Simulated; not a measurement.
## 1T-SiS2 monolayer: dipole of the cell against applied field, fitted and tested on a withheld row

System: 1T-SiS2 monolayer, 2 S and 1 Si in the cell. Cell as run: a = 3.279, b = 3.279, c = 20.624 Å, angles 90.0, 90.0, 120.0°, 3 atoms. From the study “1T-SiS2 monolayer in a perpendicular field”.

Method: plane-wave DFT, r2SCAN-D4, built-in PAW; response to a field along the normal, atoms held. The program's warnings: xc potential rough in thin density. Semilocal functionals give gaps that are too small, and excitons are not included.

The table, with one value held back:

```csv
applied field (V/Å),dipole of the cell (e·Å)
-0.25,-0.0580
-0.03,-0.0070
0,0.0000
0.03,0.0070
0.15,0.0348
0.25,?
```

Q: Choose a law, fit it, and give the withheld dipole of the cell (applied field = 0.25 V/Å).

**Law.** In a weak field the induced dipole is proportional to the field, so the points should lie on a straight line whose intercept is the permanent dipole. In symbols, p = c0 + c1 F, with dipole of the cell in e·Å.

**Fit.** Least squares on 5 rows: the means are -0.02 for F and -0.00464 for the value; the sums about the means are Sxx = 0.0848 and Sxy = 0.019676. So c1 = Sxy/Sxx = 0.232028 and c0 = -0.00464 − c1 × (-0.02) = 5.6604e-7.

```csv
applied field (V/Å),computed,fit,computed − fit
-0.25,-0.0580,-0.05801,0.00001
-0.03,-0.0070,-0.00696,-0.00004
0,0.0000,0.00000,0.00000
0.03,0.0070,0.00696,0.00004
0.15,0.0348,0.03480,0.00000
```

The slope, 0.232 e Å²/V, is the response of the cell; times 14.40 eV Å it is a polarisability volume α of 3.34 Å³. Over the cell's area of 9.31 Å², 4πα/A = 4.51 Å, which in a slab model is d (1 − 1/ε).

**Prediction.** At applied field = 0.25 V/Å the law predicts 0.05801 e·Å. The computed value is 0.0580 e·Å, within one unit of its last digit of the prediction. The row lies beyond the fitted rows, so this is an extrapolation. The miss is of the size of the rounding of the printed values.

Measured cost of this study's runs, whether or not they are used above (r2SCAN-D4, SiS2, 3 atoms, k-mesh 18×18×1, cutoff 500 eV), all on 2 threads of Intel Xeon Platinum 8223CL at 3.00GHz (Skylake/Cascade Lake), shared host:

| run | runs | wall time |
| --- | --- | --- |
| SCF, bands and DOS | 2 | 31 to 33 s each |
| SCF and bands | 4 | 17 to 18 s each |

[Logs are printed without paths, hosts, clocks, repeated set-up lines and the standing remarks that a program may print on its own settings, such as how far it seeks lower states.]

[Hosts, paths, dates, database ids (printed as entryN), source tags and the programs' standing remarks are cut or masked in the printed files.]

[Maps of the electrostatic potential energy from the program leave out the sawtooth potential of an applied field or a dipole correction, so their vacuum need not be flat; planar profiles and work functions include it.]
